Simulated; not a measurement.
## V(100) / 3 layers LiH / Cr(100) under bias

How much leaks through the barrier in V(100) / 3 layers LiH / Cr(100)?

Method: plane-wave DFT, PBE+D3(BJ), PAW files; relaxation of a short slab with its lowest layers held; PAW set soft_1, in the first sound run; inputs show where later runs differ.

## Step 1: The structure

The cell holds 14 atoms: 4 V, 3 H, 3 Li and 4 Cr. Its edges and angles: a = 3.026 Å, b = 3.026 Å, c = 31.023 Å, α = 90.0°, β = 90.0°, γ = 90.0°. It derives from LiH and Cr and V. Vacuum lies along c.

## Step 2: Relaxation of a short slab

The distances at the junction aren't known in advance. A short slab of four layers a side finds them cheaply; its lowest layers are held. D3(BJ) dispersion is added in case the barrier binds weakly; it also acts between the metal's atoms, where it tends to overbind.

Input file input.yaml:

```yaml
crystal:
  lattice:
    - [3.026, 0.0, 0.0]
    - [0.0, 3.026, 0.0]
    - [0.0, 0.0, 31.0227744112]
  atoms:
    - { symbol: V, position: [0.5, 0.5, 0.1934062995] }
    - { symbol: V, position: [0.0, 0.0, 0.2421769214] }
    - { symbol: V, position: [0.5, 0.5, 0.2909475433] }
    - { symbol: V, position: [0.0, 0.0, 0.3397181651] }
    - { symbol: H, position: [0.0, 0.0, 0.3996836734] }
    - { symbol: Li, position: [0.5, 0.5, 0.3996836734] }
    - { symbol: H, position: [0.5, 0.5, 0.4624698747] }
    - { symbol: Li, position: [0.0, 0.0, 0.4624698747] }
    - { symbol: H, position: [0.0, 0.0, 0.5252560759] }
    - { symbol: Li, position: [0.5, 0.5, 0.5252560759] }
    - { symbol: Cr, position: [0.0, 0.0, 0.583238167] }
    - { symbol: Cr, position: [0.5, 0.5, 0.6254556282] }
    - { symbol: Cr, position: [0.0, 0.0, 0.6676730895] }
    - { symbol: Cr, position: [0.5, 0.5, 0.7098905507] }
kpoints:
  mp_grid: { grid: [8, 8, 1] }
hamiltonian:
  xc: pbe
  dispersion: d3bj
  pseudopotentials: { kind: paw, paw: { folder: soft_1 } }
scf:
  occupations: { method: fermi_dirac, width: 0.1 }
relax:
  f_tol: 0.03
  max_steps: 80
  constraints: [{ sites: [0, 1] }]
output:
  write_potential: true
  write_density: true
  volumetric_format: npy
```

Command:

```
dft run input.yaml --threads 4 --pin off --max-ram 15360MiB --backend cpu --events-out ev --progress --plain --runs-dir out
```

Numbers of over 12 decimals in the logs are rounded to 6 here.

What it wrote:

```text
Engine: dft, aarch64-unknown-linux-gnu
Pseudopotentials: kind: paw
Pseudopotential: V, paw, valence charge 13, recommended cutoff 420 eV (normal), soft_1/V.paw
Pseudopotential: H, paw, valence charge 1, recommended cutoff 420 eV (normal), soft_1/H.paw
Pseudopotential: Li, paw, valence charge 3, recommended cutoff 420 eV (normal), soft_1/Li.paw
Pseudopotential: Cr, paw, valence charge 14, recommended cutoff 420 eV (normal), soft_1/Cr.paw
Functional definition: PBE
  parameter kappa = 0.804
  parameter beta = 0.066725
  exchange = pbe_x(kappa = kappa, mu = beta*pi^2/3)
  correlation = pbe_c(beta = beta)
Crystal: 14 atoms, lattice volume = 284.065 Å³
Basis set: ecut = 420 eV, 5471 PW (Γ), exchange–correlation on 48×48×432 points (8 copies of the dense FFT grid, shifted against one another)
Bands: 74, of which v1, the nominal top of the filled ones, is band 60 counted from 1 (59 counted from 0)
Symmetry: 8 space group operations
Space group: P4mm (ITA 99), of the structure as read, at distance tolerance 6.6e-5 Å
k-points: 15 of 64
Non-local potential: V, projectors of the file, l = 0: 3, l = 1: 2, l = 2: 3, l = 3: 1
Non-local potential: H, projectors of the file, l = 0: 2, l = 1: 1
Non-local potential: Li, projectors of the file, l = 0: 3, l = 1: 2, l = 2: 1
Non-local potential: Cr, projectors of the file, l = 0: 3, l = 1: 2, l = 2: 3, l = 3: 1
PAW form: soft (Blöchl's): semilocal exchange-correlation on the pseudo side does not see the compensation charge
PAW one-centre angular grid: V, 590 points (default); XC on 64 Gauss nodes
PAW one-centre angular grid: H, 110 points (default); XC on 64 Gauss nodes
PAW one-centre angular grid: Li, 110 points (default); XC on 96 Gauss nodes
PAW one-centre angular grid: Cr, 590 points (default); XC on 64 Gauss nodes
Initial density: superposition of atomic densities (neutral atoms: chi_scale 0, normalization atom)
Initial wavefunctions: pseudopotential atomic-orbital guess
Functional: x = pbe(κ = 0.804, μ = 0.219515), c = pbe(β = 0.066725)
SCF iter   1: F=—  HF=-25847.757372 eV  |F-HF|=—  |Δ(HF+E_count)|=         —  Δρ=2.20e-1  dr2=2.80e3  ethr=3.10e-3  ⟨swp⟩=10.8  Hψ=5327  notcnv=0
preconditioner: auto → LDOS  [metal: Δε(μ)=0.014 eV  Ē_g=3.970 eV  σ=0.100 eV  W_gap=0.03  n_scr=66 (ndim 8)  ℏωp=15.6 eV  f_vac=0.370  D(μ)=11.24/eV (n_scr^D=94)  β→1.0]
SCF iter   2: F=—  HF=-25882.736836 eV  |F-HF|=—  |Δ(HF+E_count)|=    3.50e1  Δρ=4.46e-1  dr2=5.43e3  ethr=3.10e-3  ⟨swp⟩=8.5  Hψ=5687  notcnv=0
SCF iter   3: F=—  HF=-25838.102967 eV  |F-HF|=—  |Δ(HF+E_count)|=    4.46e1  Δρ=2.41e-1  dr2=1.04e3  ethr=3.10e-3  ⟨swp⟩=4.9  Hψ=3197  notcnv=0
SCF iter   4: F=—  HF=-25825.532645 eV  |F-HF|=—  |Δ(HF+E_count)|=    1.26e1  Δρ=9.18e-2  dr2=1.99e2  ethr=3.10e-3  ⟨swp⟩=5.8  Hψ=3710  notcnv=0
SCF iter   5: F=—  HF=-25823.468780 eV  |F-HF|=—  |Δ(HF+E_count)|=    2.06e0  Δρ=2.77e-2  dr2=6.43e0  ethr=3.10e-3  ⟨swp⟩=3.6  Hψ=2018  notcnv=0
SCF iter   6: F=—  HF=-25823.209726 eV  |F-HF|=—  |Δ(HF+E_count)|=   2.59e-1  Δρ=1.66e-2  dr2=3.05e0  ethr=3.10e-3  ⟨swp⟩=2.7  Hψ=1640  notcnv=0
SCF iter   7: F=—  HF=-25823.222386 eV  |F-HF|=—  |Δ(HF+E_count)|=   1.27e-2  Δρ=2.01e-2  dr2=5.31e0  ethr=2.54e-3  ⟨swp⟩=3.2  Hψ=1565  notcnv=0  defer=2
SCF iter   8: F=—  HF=-25823.178299 eV  |F-HF|=—  |Δ(HF+E_count)|=   4.41e-2  Δρ=1.43e-2  dr2=2.28e0  ethr=2.54e-3  ⟨swp⟩=2.4  Hψ=1257  notcnv=0
SCF iter   9: F=—  HF=-25823.154960 eV  |F-HF|=—  |Δ(HF+E_count)|=   2.33e-2  Δρ=7.34e-3  dr2=7.42e-1  ethr=1.90e-3  ⟨swp⟩=1.5  Hψ=1222  notcnv=0
SCF iter  10: F=—  HF=-25823.148037 eV  |F-HF|=—  |Δ(HF+E_count)|=   6.92e-3  Δρ=6.80e-3  dr2=3.07e-1  ethr=6.18e-4  ⟨swp⟩=2.3  Hψ=1323  notcnv=0
SCF iter  11: F=—  HF=-25823.139936 eV  |F-HF|=—  |Δ(HF+E_count)|=   8.10e-3  Δρ=1.33e-3  dr2=1.99e-2  ethr=2.56e-4  ⟨swp⟩=2.1  Hψ=1453  notcnv=0
SCF iter  12: F=—  HF=-25823.139707 eV  |F-HF|=—  |Δ(HF+E_count)|=   2.30e-4  Δρ=2.53e-4  dr2=4.67e-4  ethr=1.66e-5  ⟨swp⟩=2.5  Hψ=1595  notcnv=0
SCF iter  13: F=—  HF=-25823.139707 eV  |F-HF|=—  |Δ(HF+E_count)|=   2.09e-7  Δρ=1.12e-4  dr2=6.26e-5  ethr=3.89e-7  ⟨swp⟩=2.1  Hψ=1515  notcnv=0
SCF iter  14: F=-25823.139699 eV  HF=-25823.139711 eV  |F-HF|=1.25e-5  |Δ(HF+E_count)|=   4.22e-6  Δρ=4.27e-5  dr2=1.66e-5  ethr=1.87e-8  ⟨swp⟩=13.3  Hψ=10380  notcnv=0
WARN: dispersion: an atom stands within reach of a switch of its C6 between two reference coordination numbers of its element: through that C6 alone, e_disp changes by 0.025 eV or more while the distances to its neighbours run over a stretch of 0.05 Å that contains this geometry (sites counted from 0 in the run's list of atoms or, in a supercell that it derives, in that cell's: here a list of 14) — site 13 (Cr): coordination number 6.269 (about 5.89 to 6.65 with every neighbour 0.05 Å farther or nearer), switch near 6.223 between the references 10.619 (weight 0.96) and 1.827 (weight 0.04), e_disp changing by some 0.20 eV. [rest of the remark cut]
SCF 1 converged in 14 iterations: F = -25823.139699 eV  dr2 = 1.66e-5
  greatest PAW one-centre occupation: 1.000 electrons in one spin orbital (limit 2), on the Cr atom at site 11 (counted from 0), in its partial waves of l = 0
relax step   1: F+E_penalty+E_count = -25823.13969864 eV  Δ(F+E_penalty+E_count) = +0.000e0 eV  max|allowed force component| = 2.616e0 eV/Å  Δτ_max = 0.0000 Å  (14 SCF iters, dr2 threshold 2.25e-5 eV, accepted)
Initial density: handed on by an earlier stage of this run
Initial wavefunctions: those handed on with the density
SCF iter   1: F=—  HF=-25824.061345 eV  |F-HF|=—  |Δ(HF+E_count)|=         —  Δρ=4.65e-2  dr2=2.48e1  ethr=3.10e-3  ⟨swp⟩=5.4  Hψ=3045  notcnv=0
preconditioner: auto → LDOS  [metal: Δε(μ)=0.023 eV  Ē_g=3.162 eV  σ=0.100 eV  W_gap=0.06  n_scr=66 (ndim 8)  ℏωp=15.6 eV  f_vac=0.383  D(μ)=12.51/eV (n_scr^D=102)  β→1.0]
SCF iter   2: F=—  HF=-25824.188822 eV  |F-HF|=—  |Δ(HF+E_count)|=   1.27e-1  Δρ=6.36e-2  dr2=2.25e1  ethr=3.10e-3  ⟨swp⟩=3.0  Hψ=2299  notcnv=0
SCF iter   3: F=—  HF=-25823.592473 eV  |F-HF|=—  |Δ(HF+E_count)|=   5.96e-1  Δρ=6.27e-3  dr2=3.33e-1  ethr=3.10e-3  ⟨swp⟩=2.9  Hψ=1809  notcnv=0
SCF iter   4: F=—  HF=-25823.584764 eV  |F-HF|=—  |Δ(HF+E_count)|=   7.71e-3  Δρ=3.04e-3  dr2=3.35e-2  ethr=2.78e-4  ⟨swp⟩=2.1  Hψ=1731  notcnv=0
SCF iter   5: F=—  HF=-25823.583759 eV  |F-HF|=—  |Δ(HF+E_count)|=   1.01e-3  Δρ=1.01e-3  dr2=8.51e-3  ethr=2.79e-5  ⟨swp⟩=2.0  Hψ=1562  notcnv=0
SCF iter   6: F=—  HF=-25823.584058 eV  |F-HF|=—  |Δ(HF+E_count)|=   2.99e-4  Δρ=4.50e-4  dr2=1.27e-3  ethr=7.10e-6  ⟨swp⟩=1.5  Hψ=1165  notcnv=0
[...]
SCF 3 converged in 7 iterations: F = -25823.849633 eV  dr2 = 6.83e-5
  Residual-converged pass: ⟨swp⟩=1.0  Hψ=1170  notcnv=0  max |occ|·‖R‖ = 7.0e-9 eV (tolerance 1.0e-8 eV)  dr2=6.83e-5  dr2_onsite=2.02e-6  max |Δocc| = 7.6e-11
relax step   3: F+E_penalty+E_count = -25823.84963337 eV  Δ(F+E_penalty+E_count) = -2.655e-1 eV  max|allowed force component| = 4.916e-1 eV/Å  Δτ_max = 0.1947 Å  (7 SCF iters, dr2 threshold 1.00e-4 eV, accepted)
[...]
relax step   4: F+E_penalty+E_count = -25823.91095731 eV  Δ(F+E_penalty+E_count) = -6.132e-2 eV  max|allowed force component| = 1.505e-1 eV/Å  Δτ_max = 0.1938 Å  (8 SCF iters, dr2 threshold 2.75e-5 eV, accepted)
[...]
relax step   5: F+E_penalty+E_count = -25823.93946653 eV  Δ(F+E_penalty+E_count) = -2.851e-2 eV  max|allowed force component| = 1.652e-1 eV/Å  Δτ_max = 0.1934 Å  (11 SCF iters, dr2 threshold 2.12e-6 eV, accepted)
[...]
relax step   6: F+E_penalty+E_count = -25823.94876066 eV  Δ(F+E_penalty+E_count) = -9.294e-3 eV  max|allowed force component| = 6.793e-2 eV/Å  Δτ_max = 0.0995 Å  (9 SCF iters, dr2 threshold 2.56e-6 eV, accepted)
SCF iter   1: F=—  HF=-25823.955866 eV  |F-HF|=—  |Δ(HF+E_count)|=         —  Δρ=4.72e-3  dr2=3.91e-1  ethr=2.30e-3  ⟨swp⟩=2.8  Hψ=1698  notcnv=0
preconditioner: auto → LDOS  [metal: Δε(μ)=0.036 eV  Ē_g=3.272 eV  σ=0.100 eV  W_gap=0.09  n_scr=66 (ndim 8)  ℏωp=15.6 eV  f_vac=0.405  D(μ)=11.87/eV (n_scr^D=94)  β→1.0]
SCF iter   2: F=—  HF=-25823.953570 eV  |F-HF|=—  |Δ(HF+E_count)|=   2.30e-3  Δρ=4.86e-3  dr2=1.19e-1  ethr=3.26e-4  ⟨swp⟩=2.0  Hψ=1340  notcnv=0
SCF iter   3: F=—  HF=-25823.950191 eV  |F-HF|=—  |Δ(HF+E_count)|=   3.38e-3  Δρ=2.24e-3  dr2=2.53e-2  ethr=9.90e-5  ⟨swp⟩=1.9  Hψ=1390  notcnv=0
SCF iter   4: F=—  HF=-25823.949474 eV  |F-HF|=—  |Δ(HF+E_count)|=   7.17e-4  Δρ=2.18e-4  dr2=1.66e-4  ethr=2.10e-5  ⟨swp⟩=1.7  Hψ=1128  notcnv=0
SCF iter   5: F=—  HF=-25823.949453 eV  |F-HF|=—  |Δ(HF+E_count)|=   2.05e-5  Δρ=8.51e-5  dr2=4.61e-5  ethr=1.38e-7  ⟨swp⟩=2.8  Hψ=1598  notcnv=0
SCF iter   6: F=—  HF=-25823.949668 eV  |F-HF|=—  |Δ(HF+E_count)|=   2.15e-4  Δρ=4.01e-5  dr2=7.83e-6  ethr=3.84e-8  ⟨swp⟩=2.0  Hψ=1415  notcnv=0
SCF iter   7: F=—  HF=-25823.949669 eV  |F-HF|=—  |Δ(HF+E_count)|=   5.97e-7  Δρ=6.80e-6  dr2=1.91e-7  ethr=6.53e-9  ⟨swp⟩=1.9  Hψ=1249  notcnv=0
SCF iter   8: F=—  HF=-25823.949669 eV  |F-HF|=—  |Δ(HF+E_count)|=   1.72e-7  Δρ=5.03e-6  dr2=1.39e-7  ethr=8.33e-11  ⟨swp⟩=10.9  Hψ=7499  notcnv=0
SCF iter   9: F=-25823.949669 eV  HF=-25823.949669 eV  |F-HF|=2.13e-8  |Δ(HF+E_count)|=   4.30e-8  Δρ=1.73e-6  dr2=2.61e-8  ethr=8.33e-11  ⟨swp⟩=8.3  Hψ=6828  notcnv=0
WARN: dispersion: an atom stands within reach of a switch of its C6 between two reference coordination numbers of its element: through that C6 alone, e_disp changes by 0.025 eV or more while the distances to its neighbours run over a stretch of 0.05 Å that contains this geometry (sites counted from 0 in the run's list of atoms or, in a supercell that it derives, in that cell's: here a list of 14) — site 13 (Cr): coordination number 6.548 (about 6.23 to 6.86 with every neighbour 0.05 Å farther or nearer), switch near 6.223 between the references 10.619 (weight 1.00) and 1.827 (weight 0.00), e_disp changing by some 0.06 eV. [rest of the remark cut]
SCF 7 converged in 9 iterations: F = -25823.949669 eV  dr2 = 2.61e-8
relax step   7: F+E_penalty+E_count = -25823.94966912 eV  Δ(F+E_penalty+E_count) = -9.085e-4 eV  max|allowed force component| = 2.140e-2 eV/Å  Δτ_max = 0.0232 Å  (9 SCF iters, accepted)
NSCF: frozen V_eff on 15 k-points
the band table was solved once a step of the walk had ended and its energy, with any forces and stress, was formed, with the checks that follow a solve (4918 applications of the Hamiltonian). They found nothing against the state; the energy, forces and stress were not computed again (output.eigenvalues in the input reference)
WARN: The output density's exchange-correlation potential varies sharply where the density is thin. Do not read a vacuum level from v_tot or v_xc, or from such a field of the output density. On a cell that repeats whose density bears no net charge and no dipole along the vacuum's axis use v_es (v_loc + v_h of the components); under efield.dipole_correction with no amplitude use v_es + v_field, which holds any externa [...]
SCF converged after 9 iterations
Free energy (F): -25823.949669 eV
Harris-Foulkes:  -25823.949669 eV  (|F-HF|=2.13e-8)
Internal energy: -25823.552140 eV  (E = F + TS)
E sigma→0 (E₀):  -25823.750905 eV
Entropy (-TS):   -0.397529 eV (-28.395 meV/atom)
Fermi energy:    5.004158 eV
--- Per-component energies (eV) ---
  E_band       = -2802.571048
  E_kinetic    = 2479.302360
  E_local      = -132111.835011  (includes V_loc(G=0)·N_el)
  E_nonlocal   = 442.286395
  E_hartree    = 64805.481255
  E_xc         = -973.598510
  E_vxc        = -1236.292028  (∫ρ·V_xc dr)
  E_paw        = -9452.719856  (= ΣΔE_a)
  E_vpaw       = -1986.986638  (= ΣTr[D̂ρ^β])
  E_aug_tail   = 0.005262  (compensation charges beyond the density's cutoff)
  E_ewald      = 48991.960121
  E_disp       = -4.434156  (pairwise vdW)
  E_smearing   = -0.397529  (= −TS)
  E_closure    = -0.000000  (closes the sum)
  Σ components = -25823.949669   (vs F -25823.949669, Δ=0.00e0)
--- Forces (eV/Å), atoms counted from 1 ---
  atom   1  V      0.00000000     0.00000000     0.93341272
  atom   2  V      0.00000000     0.00000000    -0.93010969
  atom   3  V      0.00000000     0.00000000     0.00593494
  atom   4  V      0.00000000     0.00000000    -0.00600322
  atom   5  H      0.00000000     0.00000000     0.00178074
  atom   6  Li     0.00000000     0.00000000    -0.00429660
  atom   7  H      0.00000000     0.00000000    -0.00303100
  atom   8  Li    -0.00000000     0.00000000     0.00053454
  atom   9  H     -0.00000000     0.00000000     0.01768026
  atom  10  Li    -0.00000000     0.00000000     0.00236113
  atom  11  Cr     0.00000000     0.00000000    -0.01688318
  atom  12  Cr    -0.00000000     0.00000000    -0.02005110
  atom  13  Cr     0.00000000     0.00000000    -0.00276187
  atom  14  Cr     0.00000000     0.00000000     0.02140169
  max |Σ_I F_I| component: 3.07e-5 eV/Å
--- Band table (eV; the first three rows and the last of 15) ---
  k-point 0: bands = [... 56 lower, 4.8908, 4.9937, 5.1368, 5.1514, 5.1801, 5.1801, 5.3594, 5.3594, ... 10 higher]
  k-point 1: bands = [... 56 lower, 4.7619, 4.9654, 5.0455, 5.1164, 5.1972, 5.2926, 5.4185, 5.4474, ... 10 higher]
  k-point 2: bands = [... 56 lower, 4.4899, 4.5050, 4.8889, 4.9044, 5.3021, 5.3379, 5.4903, 5.4987, ... 10 higher]
  k-point 14: bands = [... 56 lower, 4.3303, 4.3303, 4.8006, 4.8006, 5.0408, 5.5285, 5.5686, 5.5686, ... 10 higher]
--- Relaxed structure (7 steps of the walk, 7 accepted, 0 SCFs on fresh bases) ---
  F+E_penalty+E_count = -25823.94966912 eV   max|allowed force component| = 2.140e-2 eV/Å
  atoms:
    - { symbol: V, position: [0.500000, 0.500000, 0.1934062995] }
    - { symbol: V, position: [0.0, 0.0, 0.2421769214] }
    - { symbol: V, position: [0.500000, 0.500000, 0.289356] }
    - { symbol: V, position: [0, 0.0, 0.331405] }
    - { symbol: H, position: [0, 0.0, 0.391868] }
    - { symbol: Li, position: [0.500000, 0.500000, 0.392514] }
    - { symbol: H, position: [0.500000, 0.500000, 0.452333] }
    - { symbol: Li, position: [0, 0.0, 0.452628] }
    - { symbol: H, position: [0, 0.0, 0.512370] }
    - { symbol: Li, position: [0.500000, 0.500000, 0.512661] }
    - { symbol: Cr, position: [0, 0.0, 0.569293] }
    - { symbol: Cr, position: [0.500000, 0.500000, 0.601786] }
    - { symbol: Cr, position: [0, 0.0, 0.653225] }
    - { symbol: Cr, position: [0.500000, 0.500000, 0.683303] }
```

Wall time 77 s (4 threads of Arm Neoverse V1, shared host); peak memory 0.92 GiB.

This run has no spin polarisation, although Cr and V can carry a moment.

Step by step:

```
step  energy less that of the first step (eV)  largest force component (eV/Å)
   1                                   0.0000                          2.6161
   2                                  -0.4444                          1.4587
   3                                  -0.7099                          0.4916
   4                                  -0.7713                          0.1505
   5                                  -0.7998                          0.1652
   6                                  -0.8091                          0.0679
   7                                  -0.8100                          0.0214
```

Forces are held to the 8 operations that the run works with; a distortion that breaks them can't arise in this run.

The atoms that moved most (Å):

```
atom     dx     dy      dz  length
Cr14  0.000  0.000  -0.825   0.825
Cr12  0.000  0.000  -0.734   0.734
Cr13  0.000  0.000  -0.448   0.448
Cr11  0.000  0.000  -0.433   0.433
  H9  0.000  0.000  -0.400   0.400
Li10  0.000  0.000  -0.391   0.391
  H7  0.000  0.000  -0.314   0.314
 Li8  0.000  0.000  -0.305   0.305
```

Final coordinates:

```cif
data_structure
_symmetry_space_group_name_H-M 'P 1'
_symmetry_Int_Tables_number 1
_cell_length_a 3.0260
_cell_length_b 3.0260
_cell_length_c 31.0228
_cell_angle_alpha 90.000
_cell_angle_beta 90.000
_cell_angle_gamma 90.000
_cell_volume 284.07
loop_
_atom_site_label
_atom_site_type_symbol
_atom_site_fract_x
_atom_site_fract_y
_atom_site_fract_z
_atom_site_occupancy
V1 V 0.50000 0.50000 0.19341 1
V2 V 0.00000 0.00000 0.24218 1
V3 V 0.50000 0.50000 0.28936 1
V4 V 0.00000 0.00000 0.33141 1
H5 H 0.00000 0.00000 0.39187 1
Li6 Li 0.50000 0.50000 0.39251 1
H7 H 0.50000 0.50000 0.45233 1
Li8 Li 0.00000 0.00000 0.45263 1
H9 H 0.00000 0.00000 0.51237 1
Li10 Li 0.50000 0.50000 0.51266 1
Cr11 Cr 0.00000 0.00000 0.56929 1
Cr12 Cr 0.50000 0.50000 0.60179 1
Cr13 Cr 0.00000 0.00000 0.65323 1
Cr14 Cr 0.50000 0.50000 0.68330 1
```

Numbers from this step:

| Quantity | Value |
| --- | --- |
| free energy | -25823.9497 eV |
| energy at zero smearing | -25823.7509 eV |
| Fermi energy | 5.004 eV |

One spacing between layers goes from 1.31 Å at the start to 0.93 Å. The largest force component on a free atom ends at 0.021 eV/Å, under the tolerance of 0.03, after 7 steps.

(Part 1 of 2 ends here.)

[Logs are printed without paths, hosts, clocks, repeated set-up lines and the standing remarks that a program may print on its own settings, such as how far it seeks lower states.]

[Hosts, paths, dates, database ids (printed as entryN), source tags and the programs' standing remarks are cut or masked in the printed files.]
